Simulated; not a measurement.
Computed results, one entry a study.

**1T-SbSCl monolayer in a perpendicular field**

The cell holds 3 atoms: 1 Cl, 1 Sb and 1 S. Its edges and angles: a = 3.893 Å, b = 3.893 Å, c = 21.194 Å, α = 90.0°, β = 90.0°, γ = 120.0°. Vacuum lies along c.

```xyz
3
Lattice="3.8926 0.0000 0.0000 -1.9463 3.3711 0.0000 0.0000 0.0000 21.1939" Properties=species:S:1:pos:R:3
Cl    1.9463    1.1237    9.0000
Sb    0.0000    0.0000   10.7611
S     0.0000    2.2474   12.1939
```

| Property | Result |
| --- | --- |
| method | plane-wave DFT, PBE-D3(BJ), built-in PAW (set soft_1); PAW set soft_1 (and 1 further level or step) |
| program | unnamed code |
| settings of one run | cutoff 420 eV, 12×12×1 k-mesh, smearing width 0.02585 eV, 1 layers, stack 1T-SbSCl monolayer, PAW set soft 1 |
| cost | 4 runs, 1.7 min in all on 2 threads of Arm Neoverse V1, shared host (the runs of this entry) |
| notes | The program’s warnings: xc potential rough in thin density. Semilocal functionals give gaps that are too small, and excitons are not included. Spin-orbit coupling is left out, which matters for the bands of elements this heavy. |
| gap without field | 1.47 eV |
| ionisation energy, upper face | 6.17 eV |
| electron affinity, upper face | 4.70 eV |
| step between the vacuum levels | -0.469 eV |
| equivalent conductor thickness, atoms held | 4.75 Å |

The induced dipole equals that of a perfect conductor 4.75 Å thick, while the outer atoms lie 3.19 Å apart; an out-of-plane ε follows only once a thickness t is chosen, by 1 − 1/ε = 4.75 Å / t. The two faces differ: the vacuum level above lies 0.47 eV lower than the one below.

## Y2NF2 MXene monolayer in a perpendicular field

The cell holds 5 atoms: 2 F, 2 Y and 1 N. Its edges and angles: a = 3.442 Å, b = 3.442 Å, c = 23.172 Å, α = 90.0°, β = 90.0°, γ = 120.0°. Vacuum lies along c.

- method: plane-wave DFT, PBE-D3(BJ), built-in PAW (set soft_1); PAW set soft_1 (and 1 further level or step)
- program: unnamed code
- settings of one run: cutoff 420 eV, 18×18×1 k-mesh, smearing width 0.02585 eV, 1 layers, stack Y2NF2 MXene monolayer, PAW set soft 1
- cost: 4 runs, 3.9 min in all on 2 threads of Arm Neoverse V1, shared host (the runs of this entry)
- notes: The program’s warnings: xc potential rough in thin density. The first relaxation ran with spin and lost its moment, and the later runs have none; other magnetic states were not tried. Spin-orbit coupling is left out. The MXene’s terminations sit over the metal atoms of its far layer; the site over carbon or nitrogen, which some compounds prefer, was not run.
- gap without field: none
- work function, upper face: 3.17 eV
- equivalent conductor thickness, atoms held: 5.26 Å

The induced dipole equals that of a perfect conductor 5.26 Å thick, while the outer atoms lie 5.17 Å apart. There is no gap over 0.03 eV, with or without the field.

### 1T-CrSTe monolayer in a perpendicular field

The cell holds 3 atoms: 1 Te, 1 Cr and 1 S. Its edges and angles: a = 3.436 Å, b = 3.436 Å, c = 21.088 Å, α = 90.0°, β = 90.0°, γ = 120.0°. Vacuum lies along c.

| Quantity | Value |
| --- | --- |
| method | plane-wave DFT, PBE-D3(BJ), built-in PAW (set soft_1); PAW set soft_1 (and 1 further level or step) |
| program | unnamed code |
| settings of one run | cutoff 420 eV, 18×18×1 k-mesh, smearing width 0.02585 eV, collinear spin, 1 layers, stack 1T-CrSTe monolayer, PAW set soft 1, starting moments -0.12 2.31 -0.07 μB |
| cost | 4 runs, 5.1 min in all on 2 threads of Arm Neoverse V1, shared host (the runs of this entry) |
| notes | The run is spin-polarised, with a total moment of 2.46 μB a cell (absolute 3.03). The program’s warnings: dispersion switch in reach and xc potential rough in thin density. There is no gap over 0.03 eV, with or without the field. For an open d or f shell that can be the fault of a semilocal functional without a Hubbard term. Spin-orbit coupling is left out, which matters for the bands of elements this heavy. |
| gap without field | none |
| work function, upper face | 5.61 eV |
| step between the vacuum levels | 0.867 eV |
| equivalent conductor thickness, atoms held | 5.47 Å |

The induced dipole equals that of a perfect conductor 5.47 Å thick, while the outer atoms lie 3.09 Å apart. The two faces differ: the vacuum level above lies 0.87 eV higher than the one below.

[Logs are printed without paths, hosts, clocks, repeated set-up lines and the standing remarks that a program may print on its own settings, such as how far it seeks lower states.]

[Hosts, paths, dates, database ids (printed as entryN), source tags and the programs' standing remarks are cut or masked in the printed files.]

[Maps of the electrostatic potential energy from the program leave out the sawtooth potential of an applied field or a dipole correction, so their vacuum need not be flat; planar profiles and work functions include it.]
